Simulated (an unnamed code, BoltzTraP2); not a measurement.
## Ba2TeS (invented, alpha-NaFeO2 type): band edges, effective masses and transport

Wanted: the gap, valleys, effective masses and constant-relaxation-time transport of Ba2TeS (invented, alpha-NaFeO2 type).

Main program and level: unnamed code; DFT LDA, scalar-relativistic, plane waves, PAW.

### 1. The structure

It takes space group R-3m (No. 166, trigonal). Conventional cell: a = 4.773 Å, b = 4.773 Å, c = 23.383 Å, α = 90.00°, β = 90.00°, γ = 120.00°. Nearest to S lie 6 Ba at 3.37 to 3.38 Å. Nearest to Te lie 6 Ba at 3.37 to 3.38 Å. Ba has 3 S at 3.37 to 3.38 Å and 3 Te at 3.37 to 3.38 Å nearest. Farther neighbours and most contacts between anions are not listed.

As a file:

```cif
data_structure
_symmetry_space_group_name_H-M 'R-3m:H'
_symmetry_Int_Tables_number 166
_cell_length_a 4.7730
_cell_length_b 4.7730
_cell_length_c 23.3827
_cell_angle_alpha 90.000
_cell_angle_beta 90.000
_cell_angle_gamma 120.000
_cell_volume 461.32
loop_
_atom_site_label
_atom_site_type_symbol
_atom_site_symmetry_multiplicity
_atom_site_Wyckoff_symbol
_atom_site_fract_x
_atom_site_fract_y
_atom_site_fract_z
_atom_site_occupancy
S1 S 3 a 0.00000 0.00000 0.00000 1
Te1 Te 3 b 0.66667 0.33333 0.83333 1
Ba1 Ba 6 c 0.33333 0.66667 0.91667 1
```

### 2. A first look on a coarse mesh

A cheap first run: it tells metal from semiconductor and sets the mesh and the occupations of what follows.

input.yaml

```yaml
crystal:
  lattice:
    - [2.386485, 1.377838, 7.794229]
    - [-2.386485, 1.377838, 7.794229]
    - [0.0, -2.755676, 7.794229]
  atoms:
    - { symbol: S, position: [1.0, 0.0, 0.0] }
    - { symbol: Te, position: [0.5, 0.5, 0.5] }
    - { symbol: Ba, position: [0.25, 0.25, 0.25] }
    - { symbol: Ba, position: [0.75, 0.75, 0.75] }
kpoints:
  mp_grid: { grid: [6, 6, 6] }
hamiltonian:
  xc: lda
scf:
  occupations: { method: gaussian, width: 0.1 }
output:
  forces: true
  stress: true
  eigenvalues: true
```

Run with:

```sh
$ dft run input.yaml --threads 2 --pin off --max-ram 5120MiB --backend cpu --events-out ev --progress --plain --runs-dir out
```

Numbers of over 12 decimals in the logs are rounded to 6 here.

Log:

```text
basis.fft_grid_basis auto: the FFT boxes are laid along the combinations [[1, 0, -1], [0, 1, -1], [0, 0, 1]] of the cell's own vectors, 4.773, 4.773 and 8.267 Å long. The dense box has 32×32×60 points. Along the cell's own vectors, as sized, it would have 60×60×60, 3.52 times as many. Of the 12 symmetry operations that the crystal satisfies within crystal.symmetry.tolerance (time reversal apart; of a slab, those that [...]
Engine: dft, aarch64-unknown-linux-gnu
Pseudopotentials: kind: paw
Pseudopotential: S, paw, valence charge 6, recommended cutoff 420 eV (normal), S.paw
Pseudopotential: Te, paw, valence charge 16, recommended cutoff 420 eV (normal), Te.paw
Pseudopotential: Ba, paw, valence charge 10, recommended cutoff 420 eV (normal), Ba.paw
Functional definition: SPW92
  exchange = slater_x
  correlation = pw_c
Crystal: 4 atoms, lattice volume = 153.773 Å³
Basis set: ecut = 420 eV, 2961 PW (Γ), FFT grids on a1−a3, a2−a3, a3
Bands: 26, of which v1, the nominal top of the filled ones, is band 21 counted from 1 (20 counted from 0)
Symmetry: 12 space group operations
Space group: R-3m (ITA 166), of the structure as read, at distance tolerance 5.4e-5 Å
k-points: 32 of 216
Non-local potential: S, projectors of the file, l = 0: 2, l = 1: 2, l = 2: 2
Non-local potential: Te, projectors of the file, l = 0: 2, l = 1: 2, l = 2: 2, l = 3: 2
Non-local potential: Ba, projectors of the file, l = 0: 3, l = 1: 2, l = 2: 2, l = 3: 2
PAW form: soft (Blöchl's): semilocal exchange-correlation on the pseudo side does not see the compensation charge
PAW frozen core: S, regenerated for the run's functional, and the local potential with it (the file was generated under x = pbe(κ = 0.804, μ = 0.219515), c = pbe(β = 0.066725))
PAW frozen core: Te, regenerated for the run's functional, and the local potential with it (the file was generated under x = pbe(κ = 0.804, μ = 0.219515), c = pbe(β = 0.066725))
PAW frozen core: Ba, regenerated for the run's functional, and the local potential with it (the file was generated under x = pbe(κ = 0.804, μ = 0.219515), c = pbe(β = 0.066725))
PAW one-centre angular grid: S, 110 points (default); XC on 64 Gauss nodes
PAW one-centre angular grid: Te, 590 points (default); XC on 64 Gauss nodes
PAW one-centre angular grid: Ba, 194 points (default); XC on 64 Gauss nodes
Initial density: superposition of atomic densities (neutral atoms: chi_scale 0, normalization atom), corrected by the library's trained network
Initial wavefunctions: pseudopotential atomic-orbital guess
Functional: x = slater, c = lda
SCF iter   1: F=—  HF=-19263.438694 eV  |F-HF|=—  |Δ(HF+E_count)|=         —  Δρ=4.50e-3  dr2=4.50e-2  ethr=1.77e-3  ⟨swp⟩=9.4  Hψ=4724  notcnv=0
preconditioner: auto → Resta (q_TF=auto, 2.198 Å⁻¹)  ε∞=3.2  [insulator: Δε(μ)=1.595 eV  Ē_g=10.803 eV  σ=0.100 eV  W_gap=1.00  n_scr=28 (ndim 8)  ℏωp=15.8 eV  f_vac=0.008  D(μ)=0.00/eV (n_scr^D=0)  ε∞_Penn≈3.2]
SCF iter   2: F=—  HF=-19263.427424 eV  |F-HF|=—  |Δ(HF+E_count)|=   1.13e-2  Δρ=2.10e-3  dr2=4.77e-3  ethr=1.07e-4  ⟨swp⟩=2.2  Hψ=1375  notcnv=0  defer=7
SCF iter   3: F=—  HF=-19263.426551 eV  |F-HF|=—  |Δ(HF+E_count)|=   8.73e-4  Δρ=7.46e-4  dr2=7.94e-4  ethr=1.14e-5  ⟨swp⟩=2.2  Hψ=1411  notcnv=0
automatic band count: iteration 3 solves 25 bands in place of 26: the levels show a gap, and the empty bands left out lie too high to hold charge; the band table lists the bands solved (type scf.n_extra_bands for more)
SCF iter   4: F=—  HF=-19263.426474 eV  |F-HF|=—  |Δ(HF+E_count)|=   7.77e-5  Δρ=1.07e-4  dr2=2.84e-5  ethr=1.89e-6  ⟨swp⟩=2.0  Hψ=901  notcnv=0
SCF iter   5: F=—  HF=-19263.426476 eV  |F-HF|=—  |Δ(HF+E_count)|=   2.56e-6  Δρ=3.67e-5  dr2=2.02e-6  ethr=6.77e-8  ⟨swp⟩=2.0  Hψ=1124  notcnv=0
SCF iter   6: F=—  HF=-19263.426477 eV  |F-HF|=—  |Δ(HF+E_count)|=   1.16e-6  Δρ=7.19e-6  dr2=1.04e-7  ethr=4.80e-9  ⟨swp⟩=2.3  Hψ=1279  notcnv=0
SCF iter   7: F=-19263.426477 eV  HF=-19263.426477 eV  |F-HF|=5.24e-10  |Δ(HF+E_count)|=   7.72e-8  Δρ=1.27e-6  dr2=2.56e-9  ethr=2.38e-10  ⟨swp⟩=7.1  Hψ=3856  notcnv=0
SCF 1 converged in 7 iterations: F = -19263.426477 eV  dr2 = 2.56e-9
  greatest PAW one-centre occupation: 0.999 electrons in one spin orbital (limit 2), on the Te atom at site 1 (counted from 0), in its partial waves of l = 2
SCF converged after 7 iterations
Free energy (F): -19263.426477 eV
Harris-Foulkes:  -19263.426477 eV  (|F-HF|=5.24e-10)
Internal energy: -19263.426477 eV  (E = F + TS)
E sigma→0 (E₀):  -19263.426477 eV
Fermi energy:    6.541904 eV
--- Per-component energies (eV) ---
  E_band       = -405.898747
  E_kinetic    = 625.577421
  E_local      = -2494.703721  (includes V_loc(G=0)·N_el)
  E_nonlocal   = -155.187402
  E_hartree    = 1275.069022
  E_xc         = -554.695642
  E_vxc        = -465.377838  (∫ρ·V_xc dr)
  E_paw        = -15194.689826  (= ΣΔE_a)
  E_vpaw       = -466.346797  (= ΣTr[D̂ρ^β])
  E_aug_tail   = -0.000201  (compensation charges beyond the density's cutoff)
  E_ewald      = -2766.193018
  E_core_change = 1.396890  (= ΣΔE_core)
  E_smearing   = -0.000000  (= −TS)
  E_closure    = -0.000000  (closes the sum)
  Σ components = -19263.426477   (vs F -19263.426477, Δ=0.00e0)
--- Forces (eV/Å), atoms counted from 1 ---
  atom   1  S      0.00000000     0.00000000     0.00000000
  atom   2  Te    -0.00000000     0.00000000     0.00000000
  atom   3  Ba     0.00000000     0.00000000     1.18226707
  atom   4  Ba    -0.00000000     0.00000000    -1.18226707
  max |Σ_I F_I| component: 2.89e-19 eV/Å
--- Stress (GPa, compression-positive) ---
       -2.315419       0.000000       0.000000
        0.000000      -2.315419       0.000000
        0.000000       0.000000      -2.313806
  P = ⅓ Tr σ = -2.3149 GPa (-23.149 kbar)
--- Band table (eV; the first three rows and the last of 32) ---
  k-point 0: bands = [... 17 lower, 4.6752, 5.6892, 5.6948, 5.6948, 8.6026, 8.9124, 8.9502, 8.9502]
  k-point 1: bands = [... 17 lower, 4.7426, 5.0104, 5.4805, 5.5260, 8.6691, 9.1293, 9.4456, 9.4859]
  k-point 2: bands = [... 17 lower, 4.8682, 4.9844, 5.1190, 5.2556, 8.3549, 9.2346, 10.0489, 10.3845]
  k-point 31: bands = [... 17 lower, 5.0341, 5.0341, 5.1744, 5.1744, 8.8971, 9.2409, 9.5032, 9.5032]
```

It took 4.3 s on 2 threads of Arm Neoverse V1, shared host; peak memory 0.45 GiB; 8.3 s of CPU time.

In the SCF lines HF is the Harris–Foulkes energy and dr2 the Hartree energy of the density residual, in eV; the loop may stop once dr2 is under the threshold and the program's other checks hold. Hψ counts applications of the Hamiltonian.

This step gave:

* free energy: -19263.4265 eV
* pressure: -2.315 GPa
* energy per atom: -4815.8566 eV
* volume per atom: 38.44 Å³
* VBM k: 0, 0, 0
* CBM k: 0, -0.5, -0.5
* gap on the ground-state mesh: 1.696 eV
* direct gap on the ground-state mesh: 1.935 eV

Force by atom:

| atom | x (eV/Å) | y (eV/Å) | z (eV/Å) | size |
| --- | --- | --- | --- | --- |
| S1 | 0.00 | 0.00 | 0.00 | 0.00 |
| Te2 | 0.00 | 0.00 | 0.00 | 0.00 |
| Ba3 | 0.00 | 0.00 | 1.18 | 1.18 |
| Ba4 | 0.00 | 0.00 | -1.18 | 1.18 |

The cell starts stretched (-2.3 GPa), and the mesh shows a gap of 1.70 eV.

### 3. Rough relaxation

The start is far from rest, so a rough relaxation on the coarse mesh comes first.

input.yaml: that of step 2 with these lines changed.

```diff
@@ -20 +20,6 @@
   eigenvalues: true
+relax:
+  adjacent_minimum: "off"
+  f_tol: 0.05
+  max_steps: 80
+  cell: { stress_tol: 0.5 }
```

Log:

```text
[...]
Crystal: 4 atoms, lattice volume = 153.773 Å³
Basis set: ecut = 420 eV, 2961 PW (Γ), FFT grids on a1−a3, a2−a3, a3
Bands: 26, of which v1, the nominal top of the filled ones, is band 21 counted from 1 (20 counted from 0)
Symmetry: 12 space group operations
[...]
k-points: 32 of 216
[...]
SCF iter   1: F=—  HF=-19263.438694 eV  |F-HF|=—  |Δ(HF+E_count)|=         —  Δρ=4.50e-3  dr2=4.50e-2  ethr=1.77e-3  ⟨swp⟩=9.4  Hψ=4724  notcnv=0
[...]
SCF iter   7: F=-19263.426477 eV  HF=-19263.426477 eV  |F-HF|=5.09e-10  |Δ(HF+E_count)|=   7.78e-8  Δρ=1.28e-6  dr2=2.58e-9  ethr=2.38e-10  ⟨swp⟩=11.2  Hψ=4474  notcnv=0
SCF 1 converged in 7 iterations: F = -19263.426477 eV  dr2 = 2.58e-9
[...]
relax step   1: F+E_penalty+E_count = -19263.42647737 eV  Δ(F+E_penalty+E_count) = +0.000e0 eV  max|allowed force component| = 1.182e0 eV/Å  Δτ_max = 0.0000 Å  P = -2.315 GPa  Ω = 153.773 Å³  (7 SCF iters, dr2 threshold 1.00e-7 eV, accepted)
Crystal: 4 atoms, lattice volume = 147.867 Å³
Basis set: ecut = 420 eV, 2917 PW (Γ), FFT grids on a1−a3, a2−a3, a3
[...]
iter 1 solved again at ethr=2.69e-4 eV; its pass at ethr=3.10e-3 eV (dr2=1.13e-1 eV) is discarded
[...]
SCF iter   6: F=-19263.717084 eV  HF=-19263.717084 eV  |F-HF|=2.18e-7  |Δ(HF+E_count)|=   1.24e-6  Δρ=8.90e-6  dr2=2.98e-7  ethr=9.52e-10  ⟨swp⟩=10.0  Hψ=5124  notcnv=0
SCF 2 converged in 6 iterations: F = -19263.717084 eV  dr2 = 2.98e-7
relax step   2: F+E_penalty+E_count = -19263.71708423 eV  Δ(F+E_penalty+E_count) = -2.906e-1 eV  max|allowed force component| = 1.137e-1 eV/Å  Δτ_max = 0.1950 Å  P = -1.759 GPa  Ω = 147.867 Å³  energy of the carried Pulay correction = +3.444e-4 eV  (6 SCF iters, dr2 threshold 4.00e-7 eV, accepted)
Crystal: 4 atoms, lattice volume = 143.539 Å³
Basis set: ecut = 420 eV, 2815 PW (Γ), FFT grids on a1−a3, a2−a3, a3
[...]
SCF iter   5: F=-19263.750662 eV  HF=-19263.750662 eV  |F-HF|=3.22e-8  |Δ(HF+E_count)|=   1.06e-7  Δρ=7.62e-6  dr2=8.52e-8  ethr=9.52e-10  ⟨swp⟩=8.2  Hψ=4813  notcnv=0
SCF 3 converged in 5 iterations: F = -19263.750662 eV  dr2 = 8.52e-8
relax step   3: F+E_penalty+E_count = -19263.75066166 eV  Δ(F+E_penalty+E_count) = -3.358e-2 eV  max|allowed force component| = 1.152e-1 eV/Å  Δτ_max = 0.0017 Å  P = -0.672 GPa  Ω = 143.539 Å³  energy of the carried Pulay correction = +6.056e-4 eV  (5 SCF iters, dr2 threshold 4.00e-7 eV, accepted)
[...]
relax step   4: F+E_penalty+E_count = -19263.75702317 eV  Δ(F+E_penalty+E_count) = -6.362e-3 eV  max|allowed force component| = 2.225e-2 eV/Å  Δτ_max = 0.0170 Å  P = -0.029 GPa  Ω = 141.379 Å³  energy of the carried Pulay correction = +7.387e-4 eV  (5 SCF iters, dr2 threshold 4.00e-7 eV, accepted)
[...]
SCF iter   4: F=-19263.756353 eV  HF=-19263.756353 eV  |F-HF|=1.46e-10  |Δ(HF+E_count)|=   2.62e-9  Δρ=8.07e-7  dr2=9.76e-10  ethr=9.52e-12  ⟨swp⟩=6.2  Hψ=3787  notcnv=0
SCF 5 converged in 4 iterations: F = -19263.756353 eV  dr2 = 9.76e-10
relax step   5: F+E_penalty+E_count = -19263.75635332 eV  Δ(F+E_penalty+E_count) = +6.699e-4 eV  max|allowed force component| = 2.223e-2 eV/Å  Δτ_max = 0.0000 Å  P = -0.031 GPa  Ω = 141.379 Å³  stress off target by 9.08e-2 GPa  SCF on the basis re-selected at this cell (its energy is not comparable with the rows above)  (4 SCF iters)
basis re-selected at this cell: Δ(F+E_penalty+E_count) = +6.699e-4 eV, ΔP = -0.002 GPa vs the last step (what re-selecting the basis moved, of the pressure what is left beyond the Pulay correction that the steps carried, after the strain that the cell walked since its last selection, with what the two solves' SCF thresholds leave and, on support functions, any second-order correction that the steps lacked; it is no m [...]
SCF converged after 4 iterations
Free energy (F): -19263.756353 eV
[...]
Internal energy: -19263.756353 eV  (E = F + TS)
E sigma→0 (E₀):  -19263.756353 eV
Fermi energy:    7.477352 eV
[...]
--- Forces (eV/Å), atoms counted from 1 ---
  atom   1  S      0.00000000    -0.00000000    -0.00000000
  atom   2  Te    -0.00000000     0.00000000     0.00000000
  atom   3  Ba     0.00000000     0.00000000     0.02223198
  atom   4  Ba     0.00000000    -0.00000000    -0.02223198
  max |Σ_I F_I| component: 6.94e-18 eV/Å
--- Stress (GPa, compression-positive) ---
       -0.000937       0.000000       0.000000
        0.000000      -0.000937      -0.000000
        0.000000      -0.000000      -0.090758
  P = ⅓ Tr σ = -0.0309 GPa (-0.309 kbar)
--- Band table (eV; the first three rows and the last of 32) ---
  k-point 0: bands = [... 17 lower, 5.1595, 6.4894, 6.8181, 6.8181, 9.6482, 9.8322, 9.8322, 9.9241, ... 1 higher]
  k-point 1: bands = [... 17 lower, 5.2304, 5.9918, 6.3099, 6.6279, 9.5214, 10.1027, 10.3876, 10.4474, ... 1 higher]
  k-point 2: bands = [... 17 lower, 5.3447, 5.7513, 5.9365, 6.3597, 9.2008, 10.0294, 11.0547, 11.3155, ... 1 higher]
  k-point 31: bands = [... 17 lower, 5.3075, 5.3170, 6.4696, 6.4696, 9.8077, 10.1739, 10.3890, 10.3890, ... 1 higher]
--- Relaxed structure (4 steps of the walk, 4 accepted, 1 SCFs on fresh bases) ---
  F+E_penalty+E_count = -19263.75635332 eV   max|allowed force component| = 2.223e-2 eV/Å   (the final SCF, on the basis selected at the relaxed cell)
  cell:  # Å, volume = 141.3793 Å³
    - [2.311212, 1.334379, 7.640393]
    - [-2.311212, 1.334379, 7.640393]
    - [0, -2.668758, 7.640393]
  atoms:
    - { symbol: S, position: [1.000000, -1.6653345369377348e-16, 0.0] }
    - { symbol: Te, position: [0.500000, 0.500000, 0.500000] }
    - { symbol: Ba, position: [0.257684, 0.257684, 0.257684] }
    - { symbol: Ba, position: [0.742316, 0.742316, 0.742316] }
```

Wall time 24 s (2 threads); peak memory 0.45 GiB.

Relaxation path:

```
step  energy less that of the first step (eV)  largest force component (eV/Å)  pressure (GPa)  volume (Å³)
   1                                   0.0000                          1.1823           -2.31       153.77
   2                                  -0.2906                          0.1137           -1.76       147.87
   3                                  -0.3242                          0.1152           -0.67       143.54
   4                                  -0.3305                          0.0222           -0.03       141.38
  5*                                  -0.3299                          0.0222           -0.03       141.38
```

Relaxation steps marked * repeat the geometry before them on a plane-wave basis chosen anew for their cell, so energy and pressure can jump there.

Forces are held to the 12 operations that the run works with; a distortion that breaks them can't arise in this run.

| conventional cell, symmetrised | before | after | change |
| --- | --- | --- | --- |
| a (Å) | 4.773 | 4.622 | -3.2 % |
| b (Å) | 4.773 | 4.622 | -3.2 % |
| c (Å) | 23.383 | 22.921 | -2.0 % |
| volume (Å³/atom) | 38.44 | 35.34 | -8.1 % |

The atoms that moved most (Å, as changes of fractional coordinates times the final cell):

```csv
atom,dx,dy,dz,length
Ba4,0.000,0.000,-0.176,0.176
Ba3,0.000,0.000,0.176,0.176
```

The relaxed structure:

```xyz
4
Lattice="2.3112 1.3344 7.6404 -2.3112 1.3344 7.6404 0.0000 -2.6688 7.6404" Properties=species:S:1:pos:R:3 pbc="T T T"
S     2.3112    1.3344    7.6404
Te    0.0000    0.0000   11.4606
Ba    0.0000    0.0000    5.9064
Ba    0.0000    0.0000   17.0147
```

Numbers from this step:

| Quantity | Value |
| --- | --- |
| free energy | -19263.7564 eV |
| pressure | -0.03088 GPa |
| energy per atom | -4815.9391 eV |
| volume per atom | 35.34 Å³ |
| gap on the ground-state mesh | 1.322 eV |
| direct gap on the ground-state mesh | 1.640 eV |

The relaxation ends with a largest force component of 0.022 eV/Å and a pressure of -0.03 GPa.

### 4. Relaxation

Band edges move by tens of meV for each per cent of volume, so cell and ions are relaxed before anything is read from the bands.

input.yaml

```yaml
crystal:
  lattice:
    - [2.3112120099, 1.334378876, 7.6403925809]
    - [-2.3112120099, 1.334378876, 7.6403925809]
    - [0.0, -2.6687577521, 7.6403925809]
  atoms:
    - { symbol: S, position: [1.0, 0.0, 0.0] }
    - { symbol: Te, position: [0.5, 0.5, 0.5] }
    - { symbol: Ba, position: [0.2576843917, 0.2576843917, 0.2576843917] }
    - { symbol: Ba, position: [0.7423156083, 0.7423156083, 0.7423156083] }
kpoints:
  mp_grid: { grid: [9, 9, 9] }
hamiltonian:
  xc: lda
scf:
  occupations: { method: gaussian, width: 0.02 }
output:
  forces: true
  stress: true
  eigenvalues: true
relax:
  adjacent_minimum: "off"
  f_tol: 0.005
  max_steps: 80
  cell: { stress_tol: 0.05 }
```

Log:

```text
[...]
Crystal: 4 atoms, lattice volume = 141.379 Å³
Basis set: ecut = 420 eV, 2791 PW (Γ), FFT grids on a1−a3, a2−a3, a3
Bands: 26, of which v1, the nominal top of the filled ones, is band 21 counted from 1 (20 counted from 0)
Symmetry: 12 space group operations
[...]
k-points: 85 of 729
[...]
--- Relaxed structure (3 steps of the walk, 3 accepted, 1 SCFs on fresh bases) ---
[...]
cell:  # Å, volume = 141.2617 Å³
    - [2.312581, 1.335169, 7.624997]
    - [-2.312581, 1.335169, 7.624997]
    - [0, -2.670339, 7.624997]
  atoms:
    - { symbol: S, position: [1.0, 0.0, 0.0] }
    - { symbol: Te, position: [0.5, 0.5, 0.5] }
    - { symbol: Ba, position: [0.257841, 0.257841, 0.257841] }
    - { symbol: Ba, position: [0.742159, 0.742159, 0.742159] }
[key lines of the parts left out:]
SCF converged after 6 iterations
Free energy (F): -19263.757289 eV
Fermi energy:    7.503675 eV
P = ⅓ Tr σ = -0.0066 GPa (-0.066 kbar)
```

The job ended after 45 s (2 threads; peak memory 0.58 GiB).

Relaxation path:

```
step  energy less that of the first step (eV)  largest force component (eV/Å)  pressure (GPa)  volume (Å³)
   1                                   0.0000                          0.0233           -0.04       141.38
   2                                   0.0000                          0.0339            0.00       141.22
   3                                  -0.0002                          0.0021           -0.01       141.26
  4*                                  -0.0002                          0.0022           -0.01       141.26
```

Relaxation steps marked * repeat the geometry before them on a plane-wave basis chosen anew for their cell, so energy and pressure can jump there.

The run keeps the 12 symmetry operations that it works with, so distortions that break them were not tested.

```
conventional cell, symmetrised  before   after  change
                         a (Å)   4.622   4.625  +0.1 %
                         b (Å)   4.622   4.625  +0.1 %
                         c (Å)  22.921  22.875  -0.2 %
              volume (Å³/atom)   35.34   35.32  -0.1 %
```

This step gave:

| Quantity | Value |
| --- | --- |
| free energy | -19263.7573 eV |
| pressure | -0.006568 GPa |
| energy per atom | -4815.9393 eV |
| volume per atom | 35.32 Å³ |
| CBM k | 0.1111, -0.4444, -0.4444 |
| gap on the ground-state mesh | 1.350 eV |
| direct gap on the ground-state mesh | 1.669 eV |

The cell shrank by 0.1 % in volume.

(Part 1 of 4 ends here.)

[Launcher and loader lines and one remark on files are left out of these logs.]

[Logs are printed without paths, hosts, clocks, repeated set-up lines and the standing remarks that a program may print on its own settings, such as how far it seeks lower states.]

[Hosts, paths, dates, database ids (printed as entryN), source tags and the programs' standing remarks are cut or masked in the printed files.]
